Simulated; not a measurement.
**Ta(100) with 4 layers of random Ta-Li, 2x2: scattering by chemical disorder**

Wanted: resistance against the alloy's length, first Ta(100) with 4 layers of random Ta-Li, 2x2.

Program: an electronic-structure code. Level of theory: plane-wave DFT, PBE, PAW files; ballistic transport by layer matching (Landauer), zero bias; PAW set soft_1. Results are calculated unless marked as measured.

### Step 1. Set-up

The cell holds 56 atoms: 54 Ta and 2 Li. Cell: a = 6.605 Å, b = 6.605 Å, c = 23.118 Å, α = 90.0°, β = 90.0°, γ = 90.0°. It derives from Ta. Regions: lead, 40 atoms (40 Ta); scattering region, 16 atoms (14 Ta and 2 Li). The structure is stacked along c, and the current runs across the ab planes.

### Step 2. With 4 alloy layers

In 4 layers a share of 0.125 of the sites is given to Li at random. The layers about the cell's end stay perfect and serve as the lead. Energies from -0.05 to 0.05 eV in steps of 0.05 eV are too few for the program's thermal sum, so it prints no conductance; for a metal the transmission near the Fermi level serves, at a fraction of the cost.

Contents of input.yaml:

```yaml
crystal:
  lattice:
    - [6.60512, 0.0, 0.0]
    - [0.0, 6.60512, 0.0]
    - [0.0, 0.0, 23.11792]
  atoms:
    - { symbol: Ta, position: [0.0, 0.0, 0.0357142857] }
    - { symbol: Ta, position: [0.0, 0.5, 0.0357142857] }
    - { symbol: Ta, position: [0.5, 0.0, 0.0357142857] }
    - { symbol: Ta, position: [0.5, 0.5, 0.0357142857] }
    - { symbol: Ta, position: [0.25, 0.25, 0.1071428571] }
    - { symbol: Ta, position: [0.25, 0.75, 0.1071428571] }
    - { symbol: Ta, position: [0.75, 0.25, 0.1071428571] }
    - { symbol: Ta, position: [0.75, 0.75, 0.1071428571] }
    - { symbol: Ta, position: [0.0, 0.0, 0.1785714286] }
    - { symbol: Ta, position: [0.0, 0.5, 0.1785714286] }
    - { symbol: Ta, position: [0.5, 0.0, 0.1785714286] }
    - { symbol: Ta, position: [0.5, 0.5, 0.1785714286] }
    - { symbol: Ta, position: [0.25, 0.25, 0.25] }
    - { symbol: Ta, position: [0.25, 0.75, 0.25] }
    - { symbol: Ta, position: [0.75, 0.25, 0.25] }
    - { symbol: Ta, position: [0.75, 0.75, 0.25] }
    - { symbol: Ta, position: [0.0, 0.0, 0.3214285714] }
    - { symbol: Ta, position: [0.0, 0.5, 0.3214285714] }
    - { symbol: Ta, position: [0.5, 0.0, 0.3214285714] }
    - { symbol: Ta, position: [0.5, 0.5, 0.3214285714] }
    - { symbol: Ta, position: [0.25, 0.25, 0.3928571429] }
    - { symbol: Ta, position: [0.25, 0.75, 0.3928571429] }
    - { symbol: Ta, position: [0.75, 0.25, 0.3928571429] }
    - { symbol: Ta, position: [0.75, 0.75, 0.3928571429] }
    - { symbol: Ta, position: [0.0, 0.0, 0.4642857143] }
    - { symbol: Ta, position: [0.0, 0.5, 0.4642857143] }
    - { symbol: Ta, position: [0.5, 0.0, 0.4642857143] }
    - { symbol: Ta, position: [0.5, 0.5, 0.4642857143] }
    - { symbol: Ta, position: [0.25, 0.25, 0.5357142857] }
    - { symbol: Ta, position: [0.25, 0.75, 0.5357142857] }
    - { symbol: Ta, position: [0.75, 0.25, 0.5357142857] }
    - { symbol: Ta, position: [0.75, 0.75, 0.5357142857] }
    - { symbol: Li, position: [0.0, 0.0, 0.6071428571] }
    - { symbol: Ta, position: [0.0, 0.5, 0.6071428571] }
    - { symbol: Ta, position: [0.5, 0.0, 0.6071428571] }
    - { symbol: Li, position: [0.5, 0.5, 0.6071428571] }
    - { symbol: Ta, position: [0.25, 0.25, 0.6785714286] }
    - { symbol: Ta, position: [0.25, 0.75, 0.6785714286] }
    - { symbol: Ta, position: [0.75, 0.25, 0.6785714286] }
    - { symbol: Ta, position: [0.75, 0.75, 0.6785714286] }
    - { symbol: Ta, position: [0.0, 0.0, 0.75] }
    - { symbol: Ta, position: [0.0, 0.5, 0.75] }
    - { symbol: Ta, position: [0.5, 0.0, 0.75] }
    - { symbol: Ta, position: [0.5, 0.5, 0.75] }
    - { symbol: Ta, position: [0.25, 0.25, 0.8214285714] }
    - { symbol: Ta, position: [0.25, 0.75, 0.8214285714] }
    - { symbol: Ta, position: [0.75, 0.25, 0.8214285714] }
    - { symbol: Ta, position: [0.75, 0.75, 0.8214285714] }
    - { symbol: Ta, position: [0.0, 0.0, 0.8928571429] }
    - { symbol: Ta, position: [0.0, 0.5, 0.8928571429] }
    - { symbol: Ta, position: [0.5, 0.0, 0.8928571429] }
    - { symbol: Ta, position: [0.5, 0.5, 0.8928571429] }
    - { symbol: Ta, position: [0.25, 0.25, 0.9642857143] }
    - { symbol: Ta, position: [0.25, 0.75, 0.9642857143] }
    - { symbol: Ta, position: [0.75, 0.25, 0.9642857143] }
    - { symbol: Ta, position: [0.75, 0.75, 0.9642857143] }
kpoints:
  mp_grid: { grid: [4, 4, 1] }
hamiltonian:
  xc: pbe
  pseudopotentials: { kind: paw, paw: { folder: soft_1 } }
scf:
  occupations: { method: fermi_dirac, width: 0.1 }
output:
  transmission: { leads: [[0, 4]], kmesh: [8, 8], e_range: [-0.05, 0.05], de: 0.05 }
  write_potential: true
  write_density: true
  volumetric_format: npy
```

On the command line:

```
$ dft run input.yaml --threads 4 --pin off --max-ram 15360MiB --backend cpu --events-out ev --progress --plain --runs-dir out
```

Numbers of over 12 decimals in the logs are rounded to 6 here.

Log:

```text
Engine: dft, aarch64-unknown-linux-gnu
Pseudopotentials: kind: paw
Pseudopotential: Ta, paw, valence charge 13, recommended cutoff 420 eV (normal), soft_1/Ta.paw
Pseudopotential: Li, paw, valence charge 3, recommended cutoff 420 eV (normal), soft_1/Li.paw
Functional definition: PBE
  parameter kappa = 0.804
  parameter beta = 0.066725
  exchange = pbe_x(kappa = kappa, mu = beta*pi^2/3)
  correlation = pbe_c(beta = beta)
Crystal: 56 atoms, lattice volume = 1008.580 Å³
Basis set: ecut = 420 eV, 19677 PW (Γ)
Bands: 425, of which v1, the nominal top of the filled ones, is band 354 counted from 1 (353 counted from 0)
Symmetry: 32 space group operations
Space group: P4/mmm (ITA 123), of the structure as read, at distance tolerance 1.0e-4 Å
k-points: 6 of 16
Non-local potential: Ta, projectors of the file, l = 0: 3, l = 1: 2, l = 2: 2, l = 3: 1
Non-local potential: Li, projectors of the file, l = 0: 3, l = 1: 2, l = 2: 1
PAW form: soft (Blöchl's): semilocal exchange-correlation on the pseudo side does not see the compensation charge
PAW one-centre angular grid: Ta, 590 points (default); XC on 64 Gauss nodes
PAW one-centre angular grid: Li, 110 points (default); XC on 96 Gauss nodes
Initial density: superposition of atomic densities (chi_scale 0.1, normalization cell, long waves kept (reshape's long-wave potential 0.51 eV rms))
Initial wavefunctions: pseudopotential atomic-orbital guess
Functional: x = pbe(κ = 0.804, μ = 0.219515), c = pbe(β = 0.066725)
SCF iter   1: F=—  HF=-536815.389410 eV  |F-HF|=—  |Δ(HF+E_count)|=         —  Δρ=5.09e-2  dr2=9.26e2  ethr=3.10e-3  ⟨swp⟩=7.3  Hψ=10903  notcnv=0  defer=18
preconditioner: auto → Kerker (q_TF=auto, 2.572 Å⁻¹)  [metal: Δε(μ)=0.014 eV  Ē_g=4.186 eV  σ=0.100 eV  W_gap=0.04  n_scr=294 (ndim 8)  ℏωp=19.3 eV  f_vac=0.000  D(μ)=67.34/eV (n_scr^D=740)]
SCF iter   2: F=—  HF=-536805.983087 eV  |F-HF|=—  |Δ(HF+E_count)|=    9.41e0  Δρ=2.92e-2  dr2=2.22e2  ethr=3.10e-3  ⟨swp⟩=2.5  Hψ=3154  notcnv=0  defer=74
SCF iter   3: F=—  HF=-536802.421308 eV  |F-HF|=—  |Δ(HF+E_count)|=    3.56e0  Δρ=5.93e-3  dr2=5.11e0  ethr=3.10e-3  ⟨swp⟩=3.2  Hψ=4693  notcnv=0  defer=65
SCF iter   4: F=—  HF=-536802.331785 eV  |F-HF|=—  |Δ(HF+E_count)|=   8.95e-2  Δρ=2.41e-3  dr2=1.60e0  ethr=7.21e-4  ⟨swp⟩=1.3  Hψ=2722  notcnv=0  defer=62
SCF iter   5: F=—  HF=-536802.309801 eV  |F-HF|=—  |Δ(HF+E_count)|=   2.20e-2  Δρ=8.12e-4  dr2=2.63e-1  ethr=2.26e-4  ⟨swp⟩=1.5  Hψ=2565  notcnv=0  defer=59
SCF iter   6: F=—  HF=-536802.306138 eV  |F-HF|=—  |Δ(HF+E_count)|=   3.66e-3  Δρ=2.23e-4  dr2=1.13e-2  ethr=3.71e-5  ⟨swp⟩=1.0  Hψ=2491  notcnv=0  defer=59
SCF iter   7: F=—  HF=-536802.305854 eV  |F-HF|=—  |Δ(HF+E_count)|=   2.84e-4  Δρ=5.65e-5  dr2=4.50e-4  ethr=1.60e-6  ⟨swp⟩=1.5  Hψ=2620  notcnv=0  defer=59
SCF iter   8: F=—  HF=-536802.305809 eV  |F-HF|=—  |Δ(HF+E_count)|=   4.46e-5  Δρ=1.54e-5  dr2=4.78e-5  ethr=6.36e-8  ⟨swp⟩=2.0  Hψ=2741  notcnv=0  defer=59
SCF iter   9: F=—  HF=-536802.305190 eV  |F-HF|=—  |Δ(HF+E_count)|=   6.20e-4  Δρ=4.19e-6  dr2=2.25e-6  ethr=6.75e-9  ⟨swp⟩=1.0  Hψ=2550  notcnv=0  defer=59
SCF iter  10: F=-536802.305190 eV  HF=-536802.305190 eV  |F-HF|=1.29e-8  |Δ(HF+E_count)|=   8.03e-8  Δρ=5.27e-7  dr2=1.41e-8  ethr=1.41e-11  ⟨swp⟩=11.0  Hψ=8262  notcnv=0
SCF 1 converged in 10 iterations: F = -536802.305190 eV  dr2 = 1.41e-8
  greatest PAW one-centre occupation: 1.000 electrons in one spin orbital (limit 2), on the Li atom at site 35 (counted from 0), in its partial waves of l = 0
transmission: 63 of 630 steps passed
transmission: 126 of 630 steps passed
[...]
transmission: 630 of 630 steps passed
SCF converged after 10 iterations
Free energy (F): -536802.305190 eV
Harris-Foulkes:  -536802.305190 eV  (|F-HF|=1.29e-8)
Internal energy: -536800.122826 eV  (E = F + TS)
E sigma→0 (E₀):  -536801.214008 eV
Entropy (-TS):   -2.182364 eV (-38.971 meV/atom)
Fermi energy:    17.915120 eV
--- Per-component energies (eV) ---
  E_band       = -6192.637971
  E_kinetic    = 21275.458553
  E_local      = -33437.311875  (includes V_loc(G=0)·N_el)
  E_nonlocal   = -631.698445
  E_hartree    = 12417.399494
  E_xc         = -17361.202520
  E_vxc        = -12634.028426  (∫ρ·V_xc dr)
  E_paw        = -448498.497334  (= ΣΔE_a)
  E_vpaw       = -5599.852906  (= ΣTr[D̂ρ^β])
  E_aug_tail   = 0.005749  (compensation charges beyond the density's cutoff)
  E_ewald      = -70564.276448
  E_smearing   = -2.182364  (= −TS)
  E_closure    = 0.000000  (closes the sum)
  Σ components = -536802.305190   (vs F -536802.305190, Δ=0.00e0)
--- Band table (eV; the first three rows and the last of 6) ---
  k-point 0: bands = [... 350 lower, 18.5499, 18.5710, 18.5710, 18.6194, 18.6194, 18.6715, 18.6864, 18.7243, ... 67 higher]
  k-point 1: bands = [... 350 lower, 18.1827, 18.2109, 18.2540, 18.2993, 18.3032, 18.3040, 18.3207, 18.3640, ... 67 higher]
  k-point 2: bands = [... 350 lower, 17.7489, 17.7489, 17.8467, 17.8467, 17.8811, 17.8811, 17.9805, 17.9805, ... 67 higher]
  k-point 5: bands = [... 350 lower, 17.3051, 17.3051, 17.3308, 17.3308, 17.3312, 17.3312, 17.3347, 17.3347, ... 67 higher]
--- Transmission ---
  basis      : 377 plane waves across, 42 finite elements along
  points     : 15, standing for a mesh of 8 x 8
  energies   : 3 from -0.050000 to 0.050000 eV about the Fermi level, 0.050000 eV apart; the leads are filled to 0.000000 eV, and channels, transmission and decay are at 0.000000 eV
  crystal 0  : Ta4, at the sites [0, 4], period 1.6513 Å, over 21.47 Å; its Hamiltonian steps by up to 10.8 meV
    offset         : up to 0.0000 Å between an atom of the period and one for which it stands
    channels       : 1.048438e1 a spin
    conductance    : none, the energies end too early or step too widely for 300 K: set another output.transmission.e_range or a lower de, or, where they end at an eighth of basis.ecutwfc, a higher one
  junction   : crystal 0 to crystal 0, 2.60 to 24.07 Å
    transmission   : 5.492322e0 a spin
    conductance    : none, the energies end too early or step too widely for 300 K: set another output.transmission.e_range or a lower de, or, where they end at an eighth of basis.ecutwfc, a higher one
```

Elapsed: 5.9 min, on 4 threads of Arm Neoverse V2, shared host; peak memory 7.5 GiB.

Numbers from this step:

```yaml
free_energy: -536802.3052 eV
energy_at_zero_smearing: -536801.2140 eV
fermi_energy: 17.92 eV
cell_area: 43.63 Å²
transmission_per_spin_nearest_the_fermi_level: 5.492
open_channels_per_spin_nearest_the_fermi_level: 10.48
step_of_the_lead_s_potential: 10.8 meV
```

Per spin. The transmission, zone mean by energy, zero at the Fermi level:

| energy (eV) | transmission, zone mean |
| --- | --- |
| -0.0500 | 5.71 |
| 0.0000 | 5.49 |
| 0.0500 | 5.04 |

Per spin. Table of open channels, zone mean, lead by energy, zero at the Fermi level:

```
energy (eV)  open channels, zone mean, lead
    -0.0500                            10.3
     0.0000                            10.5
     0.0500                            9.86
```

Transmission over k1 and k2. At 0.0000 eV from the Fermi level.

Values, 8 rows by 8 columns:
```
2.99 2.02 4.35 5.15 6.06 5.15 4.35 2.02
3.19 4.35 6.35 8.03 8.49 8.03 6.35 4.35
3.99 5.15 8.03 7.72 7.54 7.72 8.03 5.15
4.67 6.06 8.49 7.54 7.19 7.54 8.49 6.06
3.99 5.15 8.03 7.72 7.54 7.72 8.03 5.15
3.19 4.35 6.35 8.03 8.49 8.03 6.35 4.35
2.99 2.02 4.35 5.15 6.06 5.15 4.35 2.02
1.35 2.99 3.19 3.99 4.67 3.99 3.19 2.99
```
Columns: k1 (b1) from -0.5 to 0.375; rows upwards: k2 (b2) from -0.5 to 0.375.

Open channels over k1 and k2. At 0.0000 eV from the Fermi level.

Ten even steps from '_' (4.0) to '@' (14.0):
```
::__++%%%%%%++__
==++@@@@@@@@@@++
**%%@@######@@%%
**%%@@######@@%%
**%%@@######@@%%
==++@@@@@@@@@@++
::__++%%%%%%++__
__::==******==::
```
Columns: k1 (b1) from -0.5 to 0.375; rows upwards: k2 (b2) from -0.5 to 0.375.

Over the solved energies the transmission per spin lies between 5.04 and 5.71, out of 10.2 channels of the lead on average (up to 10.5).

### Step 3. With 8 alloy layers

In 8 layers a share of 0.125 of the sites is given to Li at random. A fresh draw is used; the growth of the resistance with length is what counts.

System of this step: Ta(100) with 8 layers of random Ta-Li, 2x2. The cell holds 72 atoms: 68 Ta and 4 Li. Its edges and angles: a = 6.605 Å, b = 6.605 Å, c = 29.723 Å, α = 90.0°, β = 90.0°, γ = 90.0°. It derives from Ta. Regions: lead, 40 atoms (40 Ta); scattering region, 32 atoms (28 Ta and 4 Li). The structure is stacked along c, and the current runs across the ab planes.

Contents of input.yaml:

```yaml
crystal:
  lattice:
    - [6.60512, 0.0, 0.0]
    - [0.0, 6.60512, 0.0]
    - [0.0, 0.0, 29.72304]
  atoms:
    - { symbol: Ta, position: [0.0, 0.0, 0.0277777778] }
    - { symbol: Ta, position: [0.0, 0.5, 0.0277777778] }
    - { symbol: Ta, position: [0.5, 0.0, 0.0277777778] }
    - { symbol: Ta, position: [0.5, 0.5, 0.0277777778] }
    - { symbol: Ta, position: [0.25, 0.25, 0.0833333333] }
    - { symbol: Ta, position: [0.25, 0.75, 0.0833333333] }
    - { symbol: Ta, position: [0.75, 0.25, 0.0833333333] }
    - { symbol: Ta, position: [0.75, 0.75, 0.0833333333] }
    - { symbol: Ta, position: [0.0, 0.0, 0.1388888889] }
    - { symbol: Ta, position: [0.0, 0.5, 0.1388888889] }
    - { symbol: Ta, position: [0.5, 0.0, 0.1388888889] }
    - { symbol: Ta, position: [0.5, 0.5, 0.1388888889] }
    - { symbol: Ta, position: [0.25, 0.25, 0.1944444444] }
    - { symbol: Ta, position: [0.25, 0.75, 0.1944444444] }
    - { symbol: Ta, position: [0.75, 0.25, 0.1944444444] }
    - { symbol: Ta, position: [0.75, 0.75, 0.1944444444] }
    - { symbol: Ta, position: [0.0, 0.0, 0.25] }
    - { symbol: Ta, position: [0.0, 0.5, 0.25] }
    - { symbol: Ta, position: [0.5, 0.0, 0.25] }
    - { symbol: Ta, position: [0.5, 0.5, 0.25] }
    - { symbol: Ta, position: [0.25, 0.25, 0.3055555556] }
    - { symbol: Ta, position: [0.25, 0.75, 0.3055555556] }
    - { symbol: Li, position: [0.75, 0.25, 0.3055555556] }
    - { symbol: Ta, position: [0.75, 0.75, 0.3055555556] }
    - { symbol: Ta, position: [0.0, 0.0, 0.3611111111] }
    - { symbol: Ta, position: [0.0, 0.5, 0.3611111111] }
    - { symbol: Ta, position: [0.5, 0.0, 0.3611111111] }
    - { symbol: Ta, position: [0.5, 0.5, 0.3611111111] }
    - { symbol: Ta, position: [0.25, 0.25, 0.4166666667] }
    - { symbol: Ta, position: [0.25, 0.75, 0.4166666667] }
    - { symbol: Ta, position: [0.75, 0.25, 0.4166666667] }
    - { symbol: Ta, position: [0.75, 0.75, 0.4166666667] }
    - { symbol: Ta, position: [0.0, 0.0, 0.4722222222] }
    - { symbol: Ta, position: [0.0, 0.5, 0.4722222222] }
    - { symbol: Ta, position: [0.5, 0.0, 0.4722222222] }
    - { symbol: Ta, position: [0.5, 0.5, 0.4722222222] }
    - { symbol: Li, position: [0.25, 0.25, 0.5277777778] }
    - { symbol: Ta, position: [0.25, 0.75, 0.5277777778] }
    - { symbol: Ta, position: [0.75, 0.25, 0.5277777778] }
    - { symbol: Ta, position: [0.75, 0.75, 0.5277777778] }
    - { symbol: Ta, position: [0.0, 0.0, 0.5833333333] }
    - { symbol: Ta, position: [0.0, 0.5, 0.5833333333] }
    - { symbol: Ta, position: [0.5, 0.0, 0.5833333333] }
    - { symbol: Ta, position: [0.5, 0.5, 0.5833333333] }
    - { symbol: Ta, position: [0.25, 0.25, 0.6388888889] }
    - { symbol: Ta, position: [0.25, 0.75, 0.6388888889] }
    - { symbol: Li, position: [0.75, 0.25, 0.6388888889] }
    - { symbol: Ta, position: [0.75, 0.75, 0.6388888889] }
    - { symbol: Ta, position: [0.0, 0.0, 0.6944444444] }
    - { symbol: Ta, position: [0.0, 0.5, 0.6944444444] }
    - { symbol: Ta, position: [0.5, 0.0, 0.6944444444] }
    - { symbol: Li, position: [0.5, 0.5, 0.6944444444] }
    - { symbol: Ta, position: [0.25, 0.25, 0.75] }
    - { symbol: Ta, position: [0.25, 0.75, 0.75] }
    - { symbol: Ta, position: [0.75, 0.25, 0.75] }
    - { symbol: Ta, position: [0.75, 0.75, 0.75] }
    - { symbol: Ta, position: [0.0, 0.0, 0.8055555556] }
    - { symbol: Ta, position: [0.0, 0.5, 0.8055555556] }
    - { symbol: Ta, position: [0.5, 0.0, 0.8055555556] }
    - { symbol: Ta, position: [0.5, 0.5, 0.8055555556] }
    - { symbol: Ta, position: [0.25, 0.25, 0.8611111111] }
    - { symbol: Ta, position: [0.25, 0.75, 0.8611111111] }
    - { symbol: Ta, position: [0.75, 0.25, 0.8611111111] }
    - { symbol: Ta, position: [0.75, 0.75, 0.8611111111] }
    - { symbol: Ta, position: [0.0, 0.0, 0.9166666667] }
    - { symbol: Ta, position: [0.0, 0.5, 0.9166666667] }
    - { symbol: Ta, position: [0.5, 0.0, 0.9166666667] }
    - { symbol: Ta, position: [0.5, 0.5, 0.9166666667] }
    - { symbol: Ta, position: [0.25, 0.25, 0.9722222222] }
    - { symbol: Ta, position: [0.25, 0.75, 0.9722222222] }
    - { symbol: Ta, position: [0.75, 0.25, 0.9722222222] }
    - { symbol: Ta, position: [0.75, 0.75, 0.9722222222] }
kpoints:
  mp_grid: { grid: [4, 4, 1] }
hamiltonian:
  xc: pbe
  pseudopotentials: { kind: paw, paw: { folder: soft_1 } }
scf:
  occupations: { method: fermi_dirac, width: 0.1 }
output:
  transmission: { leads: [[0, 4]], kmesh: [8, 8], e_range: [-0.05, 0.05], de: 0.05 }
  write_potential: true
  write_density: true
  volumetric_format: npy
```

Log:

```text
[...]
Crystal: 72 atoms, lattice volume = 1296.745 Å³
Basis set: ecut = 420 eV, 25307 PW (Γ)
Bands: 538, of which v1, the nominal top of the filled ones, is band 448 counted from 1 (447 counted from 0)
Symmetry: 1 space group operations
[...]
k-points: 10 of 16 (time reversal used)
[...]
SCF iter   1: F=—  HF=-676309.191736 eV  |F-HF|=—  |Δ(HF+E_count)|=         —  Δρ=6.58e-2  dr2=5.85e3  ethr=3.10e-3  ⟨swp⟩=7.0  Hψ=22636  notcnv=0
[...]
SCF iter  10: F=-676274.344567 eV  HF=-676274.344567 eV  |F-HF|=5.22e-8  |Δ(HF+E_count)|=   6.32e-8  Δρ=1.01e-6  dr2=6.47e-8  ethr=1.12e-11  ⟨swp⟩=12.4  Hψ=18122  notcnv=0
SCF 1 converged in 10 iterations: F = -676274.344567 eV  dr2 = 6.47e-8
[...]
transmission: 189 of 1836 steps passed
transmission: 369 of 1836 steps passed
[...]
transmission: 1836 of 1836 steps passed
SCF converged after 10 iterations
Free energy (F): -676274.344567 eV
[...]
Internal energy: -676271.425585 eV  (E = F + TS)
E sigma→0 (E₀):  -676272.885076 eV
Entropy (-TS):   -2.918983 eV (-40.541 meV/atom)
Fermi energy:    17.574341 eV
[...]
--- Band table (eV; the first three rows and the last of 10) ---
  k-point 0: bands = [... 444 lower, 18.1785, 18.1807, 18.1876, 18.2121, 18.2206, 18.2277, 18.2504, 18.2572, ... 86 higher]
  k-point 1: bands = [... 444 lower, 17.8158, 17.8347, 17.8566, 17.8768, 17.8959, 17.9027, 17.9190, 17.9574, ... 86 higher]
  k-point 2: bands = [... 444 lower, 17.4437, 17.4506, 17.4889, 17.5274, 17.5287, 17.5633, 17.5926, 17.6084, ... 86 higher]
  k-point 9: bands = [... 444 lower, 16.9326, 16.9496, 16.9550, 16.9757, 16.9917, 16.9981, 17.0182, 17.0217, ... 86 higher]
--- Transmission ---
  basis      : 377 plane waves across, 54 finite elements along
  points     : 34, standing for a mesh of 8 x 8
[...]
channels       : 1.048438e1 a spin
[...]
junction   : crystal 0 to crystal 0, 0.70 to 28.77 Å
    transmission   : 3.928560e0 a spin
[...]
```

Wall time 23 min (4 threads); peak memory 8.3 GiB.

Numbers from this step:

```
free energy                                   : -676274.3446 eV
energy at zero smearing                       : -676272.8851 eV
Fermi energy                                  : 17.57 eV
transmission per spin nearest the Fermi level : 3.929
step of the lead's potential                  : 12.6 meV
```

Per spin. The transmission, zone mean by energy, zero at the Fermi level:

```
energy (eV)  transmission, zone mean
    -0.0500                     4.04
     0.0000                     3.93
     0.0500                     3.77
```

Over the solved energies the transmission per spin lies between 3.77 and 4.04, out of 10.3 channels of the lead on average (up to 10.5).

[end of part 1 of 2]

[Logs are printed without paths, hosts, clocks, repeated set-up lines and the standing remarks that a program may print on its own settings, such as how far it seeks lower states.]

[Hosts, paths, dates, database ids (printed as entryN), source tags and the programs' standing remarks are cut or masked in the printed files.]
